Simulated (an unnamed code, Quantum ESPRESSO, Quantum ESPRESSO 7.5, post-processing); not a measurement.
## W(110), 4 layers, one monolayer of Cl on longbridge sites: capacitance across a vacuum gap

Wanted: the capacitance of W(110), 4 layers, one monolayer of Cl on longbridge sites by the effective screening medium.

Method: plane-wave DFT, PBE, GBRV ultrasoft pseudopotentials (geometry by the unnamed code with PAW datasets; geometry under PBE), in Quantum ESPRESSO 7.5.

Most raw output is cut from this account.

## 1. Starting point

The cell holds 5 atoms: 4 W and 1 Cl. Cell: a = 2.737 Å, b = 2.737 Å, c = 24.703 Å, α = 90.0°, β = 90.0°, γ = 70.5°. It derives from W. Vacuum lies along c.

Structure file:

```cif
data_structure
_symmetry_space_group_name_H-M 'P 1'
_symmetry_Int_Tables_number 1
_cell_length_a 2.7366
_cell_length_b 2.7366
_cell_length_c 24.7034
_cell_angle_alpha 90.000
_cell_angle_beta 90.000
_cell_angle_gamma 70.529
_cell_volume 174.43
loop_
_atom_site_label
_atom_site_type_symbol
_atom_site_fract_x
_atom_site_fract_y
_atom_site_fract_z
_atom_site_occupancy
W1 W 0.00000 0.00000 0.31575 1
W2 W 0.50000 0.50000 0.40620 1
W3 W 0.00000 0.00000 0.49665 1
W4 W 0.50000 0.50000 0.58710 1
Cl5 Cl 0.00000 0.00000 0.67272 1
```

This run has no spin polarisation although its electron count is odd. A spin-polarised state was not tried and may lie lower.

## 2. Geometry from the unnamed code

The geometry comes first, from a plane-wave PAW code, so that the later runs on this slab share one structure.

Contents of input.yaml:

```yaml
crystal:
  lattice:
    - [2.2344574285, -1.58, 0.0]
    - [2.2344574285, 1.58, 0.0]
    - [0.0, 0.0, 24.7033722856]
  atoms:
    - { symbol: W, position: [0.0, 0.0, 0.3157463649] }
    - { symbol: W, position: [0.5, 0.5, 0.4061978791] }
    - { symbol: W, position: [0.0, 0.0, 0.4966493933] }
    - { symbol: W, position: [0.5, 0.5, 0.5871009074] }
    - { symbol: Cl, position: [0.0, 0.0, 0.6727165094] }
kpoints:
  mp_grid: { grid: [10, 10, 1] }
hamiltonian:
  xc: pbe
scf:
  occupations: { method: fermi_dirac, width: 0.1 }
  convergence: { dr2_threshold: 1.0e-08 }
efield:
  axis: 3
  dipole_correction: true
  ramp_position: 0.97
  ramp_width: 0.04
relax:
  f_tol: 0.01
  constraints: [{ sites: [0, 1] }]
output:
  write_potential: true
  write_density: true
  volumetric_format: npy
```

Started as:

```bash
dft run input.yaml --threads 2 --pin off --max-ram 4096MiB --backend cpu --events-out ev --progress --plain --runs-dir out
```

It took 53 s on 2 threads of Intel Xeon Platinum 8259CL at 2.50GHz (Skylake/Cascade Lake), shared host; peak memory 0.6 GiB.

Step by step:

```
step  energy less that of the first step (eV)  largest force component (eV/Å)
   1                                   0.0000                          0.8249
   2                                  -0.0160                          0.7693
   3                                  -0.0602                          0.1126
   4                                  -0.0614                          0.0027
```

Forces are held to the 4 operations that the run works with; a distortion that breaks them can't arise in this run.

The atoms that moved most (Å):

| atom | dx | dy | dz | length |
| --- | --- | --- | --- | --- |
| Cl5 | 0.000 | 0.000 | -0.084 | 0.084 |
| W4 | 0.000 | 0.000 | 0.040 | 0.040 |
| W3 | 0.000 | 0.000 | 0.028 | 0.028 |

The relaxation lowers the energy by 12 meV an atom. Held were the atoms numbered 1 and 2; the forces quoted are those on the free ones.

Read from the output:

```
free energy                     : -42616.5576 eV
energy at zero smearing         : -42616.5027 eV
smearing term TS                : 0.1098 eV
Fermi energy                    : 6.559 eV
symmetry operations             : 4
work function of the upper face : 4.552 eV
work function of the lower face : 4.914 eV
dipole along the normal         : 0.01412 e·Å
```

## 3. Ground state: charge -0.0212 e

ESM with bc3 puts vacuum below and a metal electrode at the cell's upper end, z = c/2, which holds the counter charge and sets the zero of potential. tot_charge counts missing electrons, so a negative value adds electrons. The energies and forces that the log prints for charged cells are not used here.

Level of this step: plane-wave DFT, PBE, GBRV ultrasoft pseudopotentials (Quantum ESPRESSO 7.5).

Contents of q0.in:

```
&control
  prefix = 'q0'
  outdir = './out'
  pseudo_dir = './pseudo'
  calculation = 'scf'
  tprnfor = .true.
/
&system
  ibrav = 0
  nat = 5
  ntyp = 2
  ecutwfc = 40
  ecutrho = 200
  occupations = 'smearing'
  smearing = 'mv'
  degauss = 0.02
  assume_isolated = 'esm'
  esm_bc = 'bc3'
  tot_charge = -0.0212
/
&electrons
  conv_thr = 1e-08
  mixing_beta = 0.4
  electron_maxstep = 120
  mixing_mode = 'local-TF'
/
ATOMIC_SPECIES
  W   183.8400  w_pbe_v1.2.uspp.F.UPF
  Cl  35.4500  cl_pbe_v1.4.uspp.F.UPF
CELL_PARAMETERS angstrom
  2.23445742850000 -1.58000000000000 0.00000000000000
  2.23445742850000 1.58000000000000 0.00000000000000
  0.00000000000000 0.00000000000000 24.70337228560000
ATOMIC_POSITIONS crystal
  W   0.000000000000 0.000000000000 -0.057664045120
  W   0.500000000000 0.500000000000 0.032787469080
  W   -0.000000000000 0.000000000000 0.124380683979
  W   0.500000000000 0.500000000000 0.215303411980
  Cl  0.000000000000 -0.000000000000 0.295890629408
K_POINTS automatic
  10 10 1 0 0 0
```

Started as:

```bash
OMP_NUM_THREADS=1 mpirun -n 2 pw.x -nk 2 -in q0.in > q0.out
```

Read from the output:

- Fermi energy: -2.361 eV
- vacuum line at the lower end of the cell, over the Fermi level: 4.906 eV
- slope of the potential above: -0.5434 eV/Å
- vacuum line at the upper end of the cell, over the Fermi level: 2.361 eV

The potential energy, planar mean oscillates, so the rows of the table below give means over windows of 2.29 Å about each position, cut where the curve ends. Its maxima inside the range that stand out by 2 % of the span (Å: eV): -0.3: -2.76, 1.9: -2.68, 4.2: -2.83, 6.5: -3.46, 9.0: 3.96. Its minima: -1.4: -15.2, 0.8: -15.8, 3.1: -15.8, 5.4: -15.9, 7.3: -20.8.

Electrostatic potential energy of an electron; zero at the Fermi level. Potential energy, planar mean against z; means over each step:

z (Å), potential energy, planar mean (eV) and a bar from the least value:
```
   -11.21        4.9 ##############################
    -8.91        4.9 ##############################
    -6.62        4.9 ##############################
    -4.33        4.7 ##############################
    -2.04       -6.8 ######
     0.25       -9.7 
     2.54       -9.6 
     4.83       -9.9 
     7.12       -9.0 ##
     9.41        3.6 ###########################
    11.70        2.9 ##########################
```

The run needed 45 iterations to bring the estimated error under 1e-08 Ry.

Inside the slab this potential holds the local part of the pseudopotentials, which can be repulsive at the nuclei; only its value in the vacuum has a meaning of its own.

Gauss's law asks for a slope of 180.95 q/A = -0.543 eV/Å in the gap; the run gives -0.543.

## 4. Ground state: charge -0.0106 e

The charge is stepped; where the run before has converged, its density is the start.

q1.in, as its differences from the input of step 3:

```diff
@@ -1,3 +1,3 @@
 &control
-  prefix = 'q0'
+  prefix = 'q1'
   outdir = './out'
@@ -18,3 +18,3 @@
   esm_bc = 'bc3'
-  tot_charge = -0.0212
+  tot_charge = -0.0106
 /
@@ -25,2 +25,3 @@
   mixing_mode = 'local-TF'
+  startingpot = 'file'
 /
```

Started as:

```bash
cp -r out/q0.save out/q1.save
OMP_NUM_THREADS=1 mpirun -n 2 pw.x -nk 2 -in q1.in > q1.out
```

Numbers from this step:

```
Fermi energy                                                   : -3.462 eV
vacuum line at the lower end of the cell, over the Fermi level : 4.915 eV
slope of the potential above                                   : -0.2716 eV/Å
vacuum line at the upper end of the cell, over the Fermi level : 3.462 eV
```

The electrode's potential over the Fermi level goes from 2.361 to 3.462 eV, the far face's from 4.906 to 4.915 eV.

## 5. Self-consistent run

q2.in, as its differences from the input of step 4:

```diff
@@ -1,3 +1,3 @@
 &control
-  prefix = 'q1'
+  prefix = 'q2'
   outdir = './out'
@@ -18,3 +18,3 @@
   esm_bc = 'bc3'
-  tot_charge = -0.0106
+  tot_charge = 0.0
 /
```

Started as:

```bash
cp -r out/q1.save out/q2.save
OMP_NUM_THREADS=1 mpirun -n 2 pw.x -nk 2 -in q2.in > q2.out
```

This step gave:

```
Fermi energy                                                   : -4.572 eV
vacuum line at the lower end of the cell, over the Fermi level : 4.911 eV
slope of the potential above                                   : 1.91e-4 eV/Å
vacuum line at the upper end of the cell, over the Fermi level : 4.572 eV
```

The run needed 28 iterations to bring the estimated error under 1e-08 Ry.

The electrode's potential over the Fermi level goes from 3.462 to 4.572 eV, the far face's from 4.915 to 4.911 eV.

## 6. SCF with pw.x: charge 0.0106 e

q3.in, as its differences from the input of step 5:

```diff
@@ -1,3 +1,3 @@
 &control
-  prefix = 'q2'
+  prefix = 'q3'
   outdir = './out'
@@ -18,3 +18,3 @@
   esm_bc = 'bc3'
-  tot_charge = 0.0
+  tot_charge = 0.0106
 /
```

Started as:

```bash
cp -r out/q2.save out/q3.save
OMP_NUM_THREADS=1 mpirun -n 2 pw.x -nk 2 -in q3.in > q3.out
```

This step gave:

- Fermi energy: -5.689 eV
- vacuum line at the lower end of the cell, over the Fermi level: 4.916 eV
- slope of the potential above: 0.2721 eV/Å
- vacuum line at the upper end of the cell, over the Fermi level: 5.689 eV

The electrode's potential over the Fermi level goes from 4.572 to 5.689 eV, the far face's from 4.911 to 4.916 eV.

## 7. Ground state: charge 0.0212 e

q4.in, as its differences from the input of step 6:

```diff
@@ -1,3 +1,3 @@
 &control
-  prefix = 'q3'
+  prefix = 'q4'
   outdir = './out'
@@ -18,3 +18,3 @@
   esm_bc = 'bc3'
-  tot_charge = 0.0106
+  tot_charge = 0.0212
 /
```

Started as:

```bash
cp -r out/q3.save out/q4.save
OMP_NUM_THREADS=1 mpirun -n 2 pw.x -nk 2 -in q4.in > q4.out
```

Numbers from this step:

* Fermi energy: -6.813 eV
* vacuum line at the lower end of the cell, over the Fermi level: 4.912 eV
* slope of the potential above: 0.5440 eV/Å
* vacuum line at the upper end of the cell, over the Fermi level: 6.813 eV

The electrode's potential over the Fermi level goes from 5.689 to 6.813 eV, the far face's from 4.916 to 4.912 eV.

## 8. Ground state: charge 0.0424 e

q5.in, as its differences from the input of step 7:

```diff
@@ -1,3 +1,3 @@
 &control
-  prefix = 'q4'
+  prefix = 'q5'
   outdir = './out'
@@ -18,3 +18,3 @@
   esm_bc = 'bc3'
-  tot_charge = 0.0212
+  tot_charge = 0.0424
 /
```

Started as:

```bash
cp -r out/q4.save out/q5.save
OMP_NUM_THREADS=1 mpirun -n 2 pw.x -nk 2 -in q5.in > q5.out
```

Numbers from this step:

| Item | Value |
| --- | --- |
| Fermi energy | -9.076 eV |
| slope of the potential above | 1.088 eV/Å |
| vacuum line at the upper end of the cell, over the Fermi level | 9.077 eV |

The electrode's potential over the Fermi level goes from 6.813 to 9.077 eV, the far face's from 4.912 to 4.912 eV.

Gauss's law asks for a slope of 180.95 q/A = 1.087 eV/Å in the gap; the run gives 1.088.

Each curve counts from the Fermi level of its own run.

The potential energy (potential at -0.0212 e) oscillates, so the rows of the table below give means over windows of 2.29 Å about each position, cut where the curve ends. Its maxima inside the range that stand out by 2 % of the span (Å: eV): -0.3: -2.76, 1.9: -2.68, 4.2: -2.83, 6.5: -3.46, 9.0: 3.96. Its minima: -1.4: -15.2, 0.8: -15.8, 3.1: -15.8, 5.4: -15.9, 7.3: -20.8.

The runs together. Table of potential energy by z; means over each step:

| z (Å) | potential at -0.0212 e (eV) | potential at -0.0106 e (eV) | potential at 0 e (eV) | potential at 0.0106 e (eV) | potential at 0.0212 e (eV) | potential at 0.0424 e (eV) |
| --- | --- | --- | --- | --- | --- | --- |
| -11.21 | 4.91 | 4.92 | 4.91 | 4.92 | 4.91 | 4.91 |
| -8.91 | 4.91 | 4.91 | 4.91 | 4.92 | 4.91 | 4.91 |
| -6.62 | 4.90 | 4.91 | 4.91 | 4.92 | 4.91 | 4.91 |
| -4.33 | 4.72 | 4.73 | 4.72 | 4.73 | 4.72 | 4.72 |
| -2.04 | -6.76 | -6.75 | -6.75 | -6.75 | -6.75 | -6.75 |
| 0.25 | -9.69 | -9.68 | -9.68 | -9.68 | -9.68 | -9.68 |
| 2.54 | -9.64 | -9.63 | -9.63 | -9.63 | -9.63 | -9.63 |
| 4.83 | -9.88 | -9.88 | -9.88 | -9.89 | -9.89 | -9.89 |
| 7.12 | -8.95 | -8.93 | -8.90 | -8.88 | -8.85 | -8.80 |
| 9.41 | 3.61 | 3.94 | 4.26 | 4.59 | 4.93 | 5.62 |
| 11.70 | 2.88 | 3.72 | 4.57 | 5.43 | 6.29 | 8.04 |

## 9. Potential against charge, and the capacitance

Read from the output:

```
mean capacitance (straight-line fit) : 2.148 μF/cm²
effective gap ε₀/C                   : 4.121 Å
```

The electrode's potential less the Fermi level by charge of the slab:

```csv
charge of the slab (1e13 e/cm²),electrode's potential less the Fermi level (eV)
-3.00,2.36
-1.50,3.46
0.00,4.57
1.50,5.69
3.00,6.81
6.00,9.08
```

Differential capacitance against charge of the slab:

```csv
charge of the slab (1e13 e/cm²),differential capacitance (μF/cm²)
-2.25,2.18
-0.75,2.17
0.75,2.15
2.25,2.14
4.50,2.13
```

## 10. Self-consistent run: constant Fermi level -5.0 eV

GC-SCF turns the question round: the Fermi level is set (gcscf_mu, against the electrode) and the charge is found.

mu0.in, as its differences from the input of step 8:

```diff
@@ -1,3 +1,3 @@
 &control
-  prefix = 'q5'
+  prefix = 'mu0'
   outdir = './out'
@@ -18,10 +18,14 @@
   esm_bc = 'bc3'
-  tot_charge = 0.0424
+  lgcscf = .true.
+  gcscf_mu = -5.0
+  gcscf_conv_thr = 0.001
 /
 &electrons
-  conv_thr = 1e-08
-  mixing_beta = 0.4
-  electron_maxstep = 120
-  mixing_mode = 'local-TF'
-  startingpot = 'file'
+  conv_thr = 1e-09
+  mixing_beta = 0.2
+  electron_maxstep = 160
+  mixing_mode = 'TF'
+  diagonalization = 'rmm-davidson'
+  diago_rmm_conv = .false.
+  diago_full_acc = .true.
 /
```

Started as:

```bash
OMP_NUM_THREADS=1 mpirun -n 2 pw.x -nk 2 -in mu0.in > mu0.out
```

Numbers from this step:

```
Fermi energy                                                   : -5.000 eV
charge found by GC-SCF                                         : 0.004101 e
vacuum line at the lower end of the cell, over the Fermi level : 4.900 eV
slope of the potential above                                   : 0.1054 eV/Å
vacuum line at the upper end of the cell, over the Fermi level : 5.000 eV
```

The potential energy, planar mean oscillates, so the rows of the table below give means over windows of 2.29 Å about each position, cut where the curve ends. Its maxima inside the range that stand out by 2 % of the span (Å: eV): -0.3: -2.76, 1.9: -2.68, 4.2: -2.85, 6.5: -3.43. Its minima: -1.4: -15.2, 0.8: -15.8, 3.1: -15.8, 5.4: -15.9, 7.3: -20.7.

Electrostatic potential energy of an electron; zero at the Fermi level. Table of potential energy, planar mean by z; means over each step:

```csv
z (Å),"potential energy, planar mean (eV)"
-11.21,4.90
-8.91,4.90
-6.62,4.90
-4.33,4.71
-2.04,-6.76
0.25,-9.69
2.54,-9.64
4.83,-9.89
7.12,-8.90
9.41,4.38
11.70,4.90
```

Gauss's law asks for a slope of 180.95 q/A = 0.105 eV/Å in the gap; the run gives 0.105.

## 11. Ground state: constant Fermi level -5.5 eV

mu1.in, as its differences from the input of step 10:

```diff
@@ -1,3 +1,3 @@
 &control
-  prefix = 'mu0'
+  prefix = 'mu1'
   outdir = './out'
@@ -19,3 +19,3 @@
   lgcscf = .true.
-  gcscf_mu = -5.0
+  gcscf_mu = -5.5
   gcscf_conv_thr = 0.001
```

Started as:

```bash
OMP_NUM_THREADS=1 mpirun -n 2 pw.x -nk 2 -in mu1.in > mu1.out
```

Numbers from this step:

| Quantity | Value |
| --- | --- |
| Fermi energy | -5.500 eV |
| charge found by GC-SCF | 0.008834 e |
| vacuum line at the lower end of the cell, over the Fermi level | 4.910 eV |
| slope of the potential above | 0.2268 eV/Å |
| vacuum line at the upper end of the cell, over the Fermi level | 5.500 eV |

Gauss's law asks for a slope of 180.95 q/A = 0.226 eV/Å in the gap; the run gives 0.227.

[end of part 1 of 2]

[Logs are printed without paths, hosts, clocks, repeated set-up lines and the standing remarks that a program may print on its own settings, such as how far it seeks lower states.]

[Hosts, paths, dates, database ids (printed as entryN), source tags and the programs' standing remarks are cut or masked in the printed files.]

[Maps of the electrostatic potential energy from the unnamed code leave out the sawtooth potential of an applied field or a dipole correction, so their vacuum need not be flat; planar profiles and work functions include it.]
